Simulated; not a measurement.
# What Au2S (model cell, started as antifluorite) distorts into

Aim: this structure of Au2S (model cell, started as antifluorite) is to be tested for unstable modes, and one is followed downhill.

Main program and level: unnamed code; DFT PBE, scalar-relativistic, plane waves, PAW.

The structure was built from a prototype and need not be the compound's stable phase.

## 1. Set-up

The structure is cubic, space group Fm-3m (No. 225). Conventional cell: a = 6.217 Å, b = 6.217 Å, c = 6.217 Å, α = 90.00°, β = 90.00°, γ = 90.00°. S has 8 Au at 2.69 Å nearest. Nearest to Au lie 4 S at 2.69 Å. Farther neighbours and most contacts between anions are not listed.

## 2. Phonons on a q mesh

The cell comes from relaxations at this level that are not shown. Stability and thermal properties need the whole zone. Linear response on a 4×4×4 q mesh gives force constants as far as a supercell of that size would.

input.yaml

```yaml
crystal:
  lattice:
    - [0.0, 3.1084805263, 3.1084805263]
    - [3.1084805263, 0.0, 3.1084805263]
    - [3.1084805263, 3.1084805263, 0.0]
  atoms:
    - { symbol: S, position: [0.0, 0.0, 0.0] }
    - { symbol: Au, position: [0.25, 0.25, 0.25] }
    - { symbol: Au, position: [0.75, 0.75, 0.75] }
kpoints:
  mp_grid: { grid: [12, 12, 12] }
hamiltonian:
  xc: pbe
scf:
  occupations: { method: methfessel_paxton, width: 0.15 }
output:
  eigenvalues: true
phonons:
  method: dfpt
  qmesh: [4, 4, 4]
  temperatures: { t_max: 1000, t_step: 50 }
  qpath:
    path:
      - [[0.0, 0.0, 0.0], [0.5, 0.0, 0.5], [0.625, 0.25, 0.625]]
      - [[0.375, 0.375, 0.75], [0.0, 0.0, 0.0], [0.5, 0.5, 0.5], [0.5, 0.25, 0.75], [0.5, 0.0, 0.5]]
    npoints: 10
```

Launch:

```console
> dft run input.yaml --threads 4 --pin off --max-ram 7168MiB --backend cpu --events-out ev --progress --plain --runs-dir out
```

Numbers of over 12 decimals in the logs are rounded to 6 here.

The log of the run:

```text
Warning: phonons: the dynamical matrix that this run interpolates holds no multipole term above the dipole-dipole one, and a site of this crystal is no centre of inversion, so its interpolated transverse optical and acoustic branches and sound speeds can stay off near Gamma, and the density of states and the thermodynamics with them. What a run solves at a wave vector of phonons.qpoints, Gamma apart, where the deck admits one, is free of this, and under fd what a larger phonons.supercell samples
Engine: dft, aarch64-unknown-linux-gnu
Pseudopotentials: kind: paw
Pseudopotential: S, paw, valence charge 6, recommended cutoff 420 eV (normal), S.paw
Pseudopotential: Au, paw, valence charge 19, recommended cutoff 420 eV (normal), Au.paw
Functional definition: PBE
  parameter kappa = 0.804
  parameter beta = 0.066725
  exchange = pbe_x(kappa = kappa, mu = beta*pi^2/3)
  correlation = pbe_c(beta = beta)
Crystal: 3 atoms, lattice volume = 60.072 Å³
Basis set: ecut = 420 eV, 1211 PW (Γ), exchange–correlation on 60×60×60 points (8 copies of the dense FFT grid, shifted against one another)
Bands: 27, of which v1, the nominal top of the filled ones, is band 22 counted from 1 (21 counted from 0)
Symmetry: 48 space group operations
k-points: 72 of 1728
Non-local potential: S, projectors of the file, l = 0: 2, l = 1: 2, l = 2: 2
Non-local potential: Au, projectors of the file, l = 0: 3, l = 1: 2, l = 2: 2, l = 3: 1
PAW form: soft (Blöchl's): semilocal exchange-correlation on the pseudo side does not see the compensation charge
PAW one-centre angular grid: S, 110 points (default); XC on 64 Gauss nodes
PAW one-centre angular grid: Au, 590 points (default); XC on 64 Gauss nodes
Initial density: superposition of atomic densities (neutral atoms: chi_scale 0, normalization atom), corrected by the library's trained network
Initial wavefunctions: pseudopotential atomic-orbital guess
Functional: x = pbe(κ = 0.804, μ = 0.219515), c = pbe(β = 0.066725)
SCF iter   1: F=—  HF=-27199.456995 eV  |F-HF|=—  |Δ(HF+E_count)|=         —  Δρ=2.83e-3  dr2=8.88e-3  ethr=1.77e-3  ⟨swp⟩=5.1  Hψ=7935  notcnv=0
preconditioner: auto → LDOS  [metal: Δε(μ)=0.051 eV  Ē_g=8.830 eV  σ=0.150 eV  W_gap=0.29  n_scr=14 (ndim 8)  ℏωp=25.4 eV  f_vac=0.047  D(μ)=1.46/eV (n_scr^D=14)  β→1.0]
SCF iter   2: F=—  HF=-27199.456300 eV  |F-HF|=—  |Δ(HF+E_count)|=   6.95e-4  S|Δr|=    0.00e0  Δρ=7.71e-4  dr2=6.28e-4  ethr=2.02e-5  ⟨swp⟩=2.0  Hψ=2994  notcnv=0
SCF iter   3: F=—  HF=-27199.456202 eV  |F-HF|=—  |Δ(HF+E_count)|=   9.86e-5  S|Δr|=    0.00e0  Δρ=2.34e-4  dr2=3.09e-5  ethr=1.43e-6  ⟨swp⟩=2.0  Hψ=2866  notcnv=0
SCF iter   4: F=—  HF=-27199.456184 eV  |F-HF|=—  |Δ(HF+E_count)|=   1.76e-5  S|Δr|=    0.00e0  Δρ=7.59e-5  dr2=3.05e-6  ethr=7.01e-8  ⟨swp⟩=2.1  Hψ=3325  notcnv=0
SCF iter   5: F=—  HF=-27199.456200 eV  |F-HF|=—  |Δ(HF+E_count)|=   1.54e-5  S|Δr|=    0.00e0  Δρ=1.57e-5  dr2=1.25e-7  ethr=6.93e-9  ⟨swp⟩=2.2  Hψ=2908  notcnv=0
SCF iter   6: F=—  HF=-27199.456200 eV  |F-HF|=—  |Δ(HF+E_count)|=   1.02e-8  S|Δr|=    0.00e0  Δρ=1.45e-6  dr2=1.02e-9  ethr=2.84e-10  ⟨swp⟩=2.2  Hψ=3098  notcnv=0
SCF iter   7: F=—  HF=-27199.456200 eV  |F-HF|=—  |Δ(HF+E_count)|=  3.86e-10  S|Δr|=    0.00e0  Δρ=2.64e-7  dr2=1.22e-11  ethr=2.31e-12  ⟨swp⟩=2.1  Hψ=3477  notcnv=0
SCF iter   8: F=-27199.456200 eV  HF=-27199.456200 eV  |F-HF|=7.28e-12  |Δ(HF+E_count)|=  3.64e-11  S|Δr|=    0.00e0  Δρ=6.32e-8  dr2=5.65e-13  ethr=1.00e-12  ⟨swp⟩=7.3  Hψ=9015  notcnv=0
SCF 1 converged in 8 iterations: F = -27199.456200 eV  dr2 = 5.65e-13
  greatest PAW one-centre occupation: 1.000 electrons in one spin orbital (limit 2), on the Au atom at site 2 (counted from 0), in its partial waves of l = 0
Initial density: read from a saved state, or passed on in memory by an earlier SCF of this step, an earlier step, the calling program or the single point that the run made first
iter 1 solved again at ethr=4.00e-8 eV; its pass at ethr=3.10e-3 eV (dr2=1.76e-5 eV) is discarded
SCF iter   1: F=—  HF=-27199.456200 eV  |F-HF|=—  |Δ(HF+E_count)|=         —  Δρ=3.67e-7  dr2=9.04e-11  ethr=4.00e-8  ⟨swp⟩=3.8  Hψ=12785  notcnv=0
eigensolver tolerance schedule: the retry pair's looser diagonalisation over-reported the residual by 194812.25 of it (diagonalisation noise at an unbounded share of the residual, at the tolerance the schedule requests for it); recorded, not acted on — ethr = c·dr2/N_el stays at c = 1.0e-1
preconditioner: auto → LDOS  [metal: Δε(μ)=0.052 eV  Ē_g=8.811 eV  σ=0.150 eV  W_gap=0.29  n_scr=14 (ndim 8)  ℏωp=25.4 eV  f_vac=0.047  D(μ)=1.48/eV (n_scr^D=14)  β→1.0]
SCF iter   2: F=—  HF=-27199.456200 eV  |F-HF|=—  |Δ(HF+E_count)|=   5.04e-7  S|Δr|=    0.00e0  Δρ=3.58e-7  dr2=9.88e-11  ethr=1.00e-12  ⟨swp⟩=4.2  Hψ=5631  notcnv=0
SCF iter   3: F=—  HF=-27199.456200 eV  |F-HF|=—  |Δ(HF+E_count)|=  7.28e-12  S|Δr|=    0.00e0  Δρ=1.81e-7  dr2=1.89e-11  ethr=1.00e-12  ⟨swp⟩=1.0  Hψ=1944  notcnv=0
SCF iter   4: F=—  HF=-27199.456200 eV  |F-HF|=—  |Δ(HF+E_count)|=  1.46e-11  S|Δr|=    0.00e0  Δρ=1.36e-7  dr2=1.29e-11  ethr=1.00e-12  ⟨swp⟩=2.8  Hψ=4643  notcnv=0
SCF iter   5: F=-27199.456200 eV  HF=-27199.456200 eV  |F-HF|=3.64e-12  |Δ(HF+E_count)|=  7.28e-12  S|Δr|=    0.00e0  Δρ=5.69e-8  dr2=2.23e-12  ethr=1.00e-12  ⟨swp⟩=2.0  Hψ=3802  notcnv=0
SCF 2 converged in 5 iterations: F = -27199.456200 eV  dr2 = 2.23e-12
phonons: the bands overlap, so this run is a metal and interpolates without the dipole-dipole term. If the crystal is really an insulator or semiconductor, its LO-TO splitting is missing
NSCF: frozen V_eff on 72 k-points
NSCF: frozen V_eff on 163 k-points
DFPT response loops at q = (0, 0, 0) (fractional): preconditioner auto → Kerker (q_TF=auto, 2.590 Å⁻¹) (partly filled bands, converged f_vac=0.047); β = 1.00, the filter's whole step (`scf.mixing.beta` (0.50) is not read by the response loops under this deck's `scf.mixing.preconditioner`; to damp them name `kerker` or `kerker_dos`, under which they read `scf.mixing.beta`, and type it under 1.00, their step now; both keys bind the ground state too); Broyden in place of MSR1
NSCF: frozen V_eff on 1872 k-points
DFPT response loops at q = (0, 0, 0.25) (fractional): mixed as the last ones told, above
NSCF: frozen V_eff on 952 k-points
DFPT response loops at q = (0, 0, -0.5) (fractional): mixed as the last ones told, above
NSCF: frozen V_eff on 1020 k-points
DFPT response loops at q = (0, 0.25, 0.25) (fractional): mixed as the last ones told, above
NSCF: frozen V_eff on 3456 k-points
DFPT response loops at q = (0, 0.25, -0.5) (fractional): mixed as the last ones told, above
phonons.qmesh, q = [0.0000, 0.2500, -0.5000]: its response loops start from zero, take more passes and end by a threshold: the memory limit or budget leaves too little room for the subspace of the ground state's own states beside the solves, or none could be made (phonons.method)
NSCF: frozen V_eff on 1872 k-points
DFPT response loops at q = (0, 0.25, -0.25) (fractional): mixed as the last ones told, above
NSCF: frozen V_eff on 560 k-points
DFPT response loops at q = (0, -0.5, -0.5) (fractional): mixed as the last ones told, above
NSCF: frozen V_eff on 1020 k-points
DFPT response loops at q = (0.25, -0.5, -0.25) (fractional): mixed as the last ones told, above
SCF converged after 8 iterations
Stability not checked: this state was not tested for a lower state beside it, because cold or Methfessel-Paxton smearing, or corrected tetrahedra, fill the levels in a way that the test cannot read (fill_not_monotonic; see scf.lower_state_search)
Free energy (F): -27199.456200 eV
Harris-Foulkes:  -27199.456200 eV  (|F-HF|=7.28e-12)
Internal energy: -27199.456257 eV  (E = F + TS)
E sigma→0 (E₀):  -27199.456214 eV
Entropy (-TS):   0.000058 eV (0.019 meV/atom)
Fermi energy:    13.312241 eV
--- Per-component energies (eV) ---
  E_band       = -632.325622
  E_kinetic    = 1314.839739
  E_local      = -4776.132280  (includes V_loc(G=0)·N_el)
  E_nonlocal   = 180.197255
  E_hartree    = 2006.976543
  E_xc         = -550.374033
  E_vxc        = -634.172336  (∫ρ·V_xc dr)
  E_paw        = -20015.546172  (= ΣΔE_a)
  E_vpaw       = -731.013990  (= ΣTr[D̂ρ^β])
  E_aug_tail   = 0.002872  (compensation charges beyond the density's cutoff)
  E_ewald      = -5359.420182
  E_smearing   = 0.000058  (= −TS)
  E_closure    = 0.000000  (closes the sum)
  Σ components = -27199.456200   (vs F -27199.456200, Δ=0.00e0)
--- Band table (eV; the first three rows and the last of 72) ---
  k-point 0: bands = [... 18 lower, 11.4698, 11.4698, 13.4662, 13.4662, 13.4662, 17.1888, 17.1888, 17.1888, ... 1 higher]
  k-point 1: bands = [... 18 lower, 11.3793, 11.3793, 13.3896, 13.4249, 13.4249, 16.5036, 17.3646, 17.3646, ... 1 higher]
  k-point 2: bands = [... 18 lower, 11.1325, 11.1325, 13.0523, 13.3386, 13.3386, 15.8930, 17.8082, 17.8082, ... 1 higher]
  k-point 71: bands = [... 18 lower, 10.2162, 10.3989, 11.7143, 11.7143, 16.3682, 16.3682, 17.5761, 18.0486, ... 1 higher]
--- Phonons (Γ-DFPT): 2 representative perturbations + reference (Σ response iterations 6) ---
  ASR residual: 3.703e-5 → 0.000e0 eV/Å²; symmetrization residual: 3.573e-6 eV/Å²
  ASR residual per site (eV/Å²): 1.73e-5 3.70e-5 3.70e-5
  Γ frequencies (cm⁻¹): -223.55 -223.55 -223.55 0.00 0.00 0.00 24.29 24.29 24.29
--- Phonons (arbitrary-q DFPT): 8 irreducible q on the 4×4×4 mesh ---
  q = [0.0000, 0.0000, 0.0000] (star 1, of the zone-centre solve; hermiticity 1.31e-6, symmetrization 9.08e-13): -223.55 -223.55 -223.55 -0.00 -0.00 0.00 24.29 24.29 24.29
  q = [0.0000, 0.0000, 0.2500] (star 8, 2 solved perturbations on 936 of 1728 k-point pairs; hermiticity 2.78e-6, symmetrization 4.73e-12): -153.73 -153.73 -48.36 -21.10 -21.10 33.86 35.11 35.11 112.77
  q = [0.0000, 0.0000, -0.5000] (star 4, 2 solved perturbations on 476 of 1728 k-point pairs; hermiticity 8.90e-6, symmetrization 1.51e-12): -113.08 -113.08 -50.99 -26.65 -26.65 28.42 28.42 57.87 186.44
  q = [0.0000, 0.2500, 0.2500] (star 6, 4 solved perturbations in 1608 linear systems a pass and spin channel, the states on 510 of 1728 k-point pairs; hermiticity 1.53e-5, symmetrization 2.07e-12): -97.04 -97.04 -23.97 -23.97 -11.21 23.42 59.87 59.87 106.15
  q = [0.0000, 0.2500, -0.5000] (star 24, 4 solved perturbations in 5328 linear systems a pass and spin channel, the states on 1728 of 1728 k-point pairs; hermiticity 3.70e-6, symmetrization 1.40e-13): -46.17 -45.17 -25.71 -6.98 9.33 58.32 85.07 128.91 175.44
  q = [0.0000, 0.2500, -0.2500] (star 12, 4 solved perturbations in 2892 linear systems a pass and spin channel, the states on 936 of 1728 k-point pairs; hermiticity 8.98e-6, symmetrization 3.86e-12): -44.18 -39.70 -25.24 -18.46 -11.25 28.31 53.60 123.37 156.63
  q = [0.0000, -0.5000, -0.5000] (star 3, 4 solved perturbations in 886 linear systems a pass and spin channel, the states on 280 of 1728 k-point pairs; hermiticity 6.05e-6, symmetrization 6.29e-13): -52.47 -52.47 -38.28 15.28 15.28 66.02 116.67 116.67 194.87
  q = [0.2500, -0.5000, -0.2500] (star 6, 4 solved perturbations in 1544 linear systems a pass and spin channel, the states on 510 of 1728 k-point pairs; hermiticity 6.68e-6, symmetrization 4.56e-13): -43.46 -37.46 -21.16 -21.16 25.33 61.96 151.80 163.12 163.12
  sum rule: each row above includes the acoustic sum rule's correction from the zone centre's row sums; it moved no ω² by more than (0.38 cm⁻¹)²
  mesh force constants: q→R imaginary residual 1.21e-17; ASR residual 3.703e-5 → 0.000e0 eV/Å²; symmetrization residual 5.551e-16 eV/Å²
  interpolated dispersion: 62 rows × 9 modes
  density of states and harmonic sums: on the 20×20×20 q-mesh, interpolated from the force constants of a 4×4×4 supercell (no non-analytic term)
  largest difference from the sums on the solved wave vectors: F 3.51e-2 eV, S 4.77e-5 and C_V 1.42e-5 eV/K
  zero-point energy: 0.024165 eV/cell   skipped modes (ω ≤ 0): 1117, of them read as no rigid motion or as one in doubt: 1114 (4.307e0 modes/cell left out, lowest -223.55 cm⁻¹)   left out of the sums: 4.79e-1 of the cell's modes: C_V's classical limit lies that fraction below 3 k_B per atom; for a crystal, a wire or a layer, F and S can be off by more, and a phonons.interpolated_qmesh denser along its periods is the remedy for the sampling
```

Run time: 15 min. Hardware: 4 threads of Arm Neoverse V1, shared host; peak memory 4.5 GiB.

Reading the cycles: dr2 is the Hartree energy of the density residual (eV), the measure of convergence; HF is the Harris–Foulkes estimate of the energy, which meets the free energy F at convergence.

This step gave:

| Quantity | Value |
| --- | --- |
| volume per atom | 20.02 Å³ |
| gap on the k-mesh | 0 eV |
| sum-rule residual before enforcement | 3.70e-5 eV/Å² |
| lowest frequency on the path | -223.5 cm⁻¹ |
| point group | m-3m |
| highest frequency on the path or at a solved wavevector | 194.9 cm⁻¹ |
| highest optical mode at the zone centre (no LO-TO term) | 24.29 cm⁻¹ |
| lowest optical zone-centre mode | -223.6 cm⁻¹ |
| lowest mode on the q mesh (acoustic modes at Γ apart) | -223.6 cm⁻¹ |

Frequencies (cm⁻¹) solved at each irreducible wavevector; negative means imaginary. Frequencies by wavevector, by row:

| q in reciprocal lattice units | star | mode 1 | mode 2 | mode 3 | mode 4 | mode 5 | mode 6 | mode 7 | mode 8 | mode 9 |
| --- | --- | --- | --- | --- | --- | --- | --- | --- | --- | --- |
| 0 0 0 | 1 | -223.6 | -223.6 | -223.6 | 0 | 0 | 0 | 24.3 | 24.3 | 24.3 |
| 0 0 0.25 | 8 | -153.7 | -153.7 | -48.4 | -21.1 | -21.1 | 33.9 | 35.1 | 35.1 | 112.8 |
| 0 0 -0.5 | 4 | -113.1 | -113.1 | -51 | -26.6 | -26.6 | 28.4 | 28.4 | 57.9 | 186.4 |
| 0 0.25 0.25 | 6 | -97 | -97 | -24 | -24 | -11.2 | 23.4 | 59.9 | 59.9 | 106.2 |
| 0 0.25 -0.5 | 24 | -46.2 | -45.2 | -25.7 | -7 | 9.3 | 58.3 | 85.1 | 128.9 | 175.4 |
| 0 0.25 -0.25 | 12 | -44.2 | -39.7 | -25.2 | -18.5 | -11.2 | 28.3 | 53.6 | 123.4 | 156.6 |
| 0 -0.5 -0.5 | 3 | -52.5 | -52.5 | -38.3 | 15.3 | 15.3 | 66 | 116.7 | 116.7 | 194.9 |
| 0.25 -0.5 -0.25 | 6 | -43.5 | -37.5 | -21.2 | -21.2 | 25.3 | 62 | 151.8 | 163.1 | 163.1 |

Interpolated from a 4×4×4 q mesh. The phonon branches at the labelled points (cm⁻¹):

| point | branch 1 | branch 2 | branch 3 | branch 4 | branch 5 | branch 6 | branch 7 | branch 8 | branch 9 |
| --- | --- | --- | --- | --- | --- | --- | --- | --- | --- |
| Γ | -224 | -224 | -224 | 0 | 0 | 0 | 24 | 24 | 24 |
| halfway | -97 | -97 | -24 | -24 | -11 | 23 | 60 | 60 | 106 |
| X | -52 | -52 | -38 | 15 | 15 | 66 | 117 | 117 | 195 |
| halfway | -49 | -44 | -40 | 14 | 18 | 64 | 116 | 133 | 191 |
| U | -43 | -43 | -36 | 7 | 22 | 62 | 111 | 160 | 179 |
| jump to K | -43 | -43 | -36 | 7 | 22 | 62 | 111 | 160 | 179 |
| halfway | -118 | -76 | -27 | -23 | -20 | 29 | 41 | 68 | 123 |
| Γ | -224 | -224 | -224 | 0 | 0 | 0 | 24 | 24 | 24 |
| halfway | -154 | -154 | -48 | -21 | -21 | 34 | 35 | 35 | 113 |
| L | -113 | -113 | -51 | -27 | -27 | 28 | 28 | 58 | 186 |
| halfway | -48 | -42 | -22 | -14 | 19 | 58 | 76 | 111 | 181 |
| W | -44 | -38 | -21 | -21 | 25 | 62 | 152 | 163 | 163 |
| halfway | -44 | -41 | -39 | 3 | 22 | 64 | 131 | 135 | 187 |
| X | -52 | -52 | -38 | 15 | 15 | 66 | 117 | 117 | 195 |

The phonon branches as a text plot (rows in cm⁻¹):

```
    186 |         *********                    *********    *****
    169 |        *         ****               *         ****
    151 |       *       *** *  *             *          *****
    134 |              *     **                        *     **
    116 |         *********     *           *         * *      **
     99 |      * *         *   *                       *
     82 |       *           *    *                   **
     64 |    *** ************   * **       *    *****************
     47 |   *** *            ********     *  ***    **
     29 |****  *         ****************************  *******
     12 | *  **     *******         **  **            *       ***
     -6 |***   *  **       **       ******           ***    **
    -23 |   ******           *******      *******************
    -40 |        ***************            ****     ************
    -58 |       *   ****         *              ******         **
    -75 |                      **                   *
    -93 |    ***                           *       *
   -110 |                       *              ****
   -128 |    **                  ***         **
   -145 |   *                    *        * *
   -162 |                         **
   -180 |   *                     ***      *
   -197 |  *                        *    **
   -215 |**                          *****
         Γ           X  U|K            Γ         L        W     X
```

Symmetry leaves 8 wavevectors to solve. The lowest mode among them, the acoustic zeros apart, lies at Γ and is imaginary, 223.6i cm⁻¹, so the energy falls along it.

## 3. The mode frozen in, largest atomic shift 0 Å

The mode followed lies at Γ with frequency 223.5i cm⁻¹ and is 3-fold degenerate, the softest among the wavevectors solved. At small amplitude the distorted cell has space group no. 44 by a symmetry search on the positions. The undistorted cell that holds it gives the zero of energy on the same k mesh.

input.yaml, the sections that differ from step 2:

```yaml
output:
  forces: true
  stress: true
  eigenvalues: true
# crystal, kpoints, hamiltonian, scf: as in step 2
# phonons: removed
```

The log of the run:

```text
[...]
Crystal: 3 atoms, lattice volume = 60.072 Å³
Basis set: ecut = 420 eV, 1211 PW (Γ), exchange–correlation on 60×60×60 points (8 copies of the dense FFT grid, shifted against one another)
Bands: 27, of which v1, the nominal top of the filled ones, is band 22 counted from 1 (21 counted from 0)
Symmetry: 48 space group operations
[...]
k-points: 72 of 1728
[...]
k-point 0: bands = [... 18 lower, 11.4699, 11.4699, 13.4662, 13.4662, 13.4662, 17.1888, 17.1888, 17.1888, ... 1 higher]
  k-point 1: bands = [... 18 lower, 11.3793, 11.3793, 13.3896, 13.4249, 13.4249, 16.5036, 17.3646, 17.3646, ... 1 higher]
  k-point 2: bands = [... 18 lower, 11.1325, 11.1325, 13.0523, 13.3386, 13.3386, 15.8930, 17.8082, 17.8082, ... 1 higher]
  k-point 71: bands = [... 18 lower, 10.2163, 10.3989, 11.7143, 11.7143, 16.3682, 16.3682, 17.5761, 18.0486, ... 1 higher]
[key lines of the parts left out:]
SCF converged after 6 iterations
Free energy (F): -27199.456200 eV
Fermi energy:    13.312254 eV
P = ⅓ Tr σ = 0.0073 GPa (0.073 kbar)
```

It took 1.3 s on 4 threads; peak memory 0.39 GiB; 4.6 s of CPU time.

This step gave:

- pressure: 0.007328 GPa
- energy from the undistorted cell: 0 meV/atom

The run ends at a pressure of 0.01 GPa.

(Continued in part 2 of 2.)

[Logs are printed without paths, hosts, clocks, repeated set-up lines and the standing remarks that a program may print on its own settings, such as how far it seeks lower states.]

[Hosts, paths, dates, database ids (printed as entryN), source tags and the programs' standing remarks are cut or masked in the printed files.]
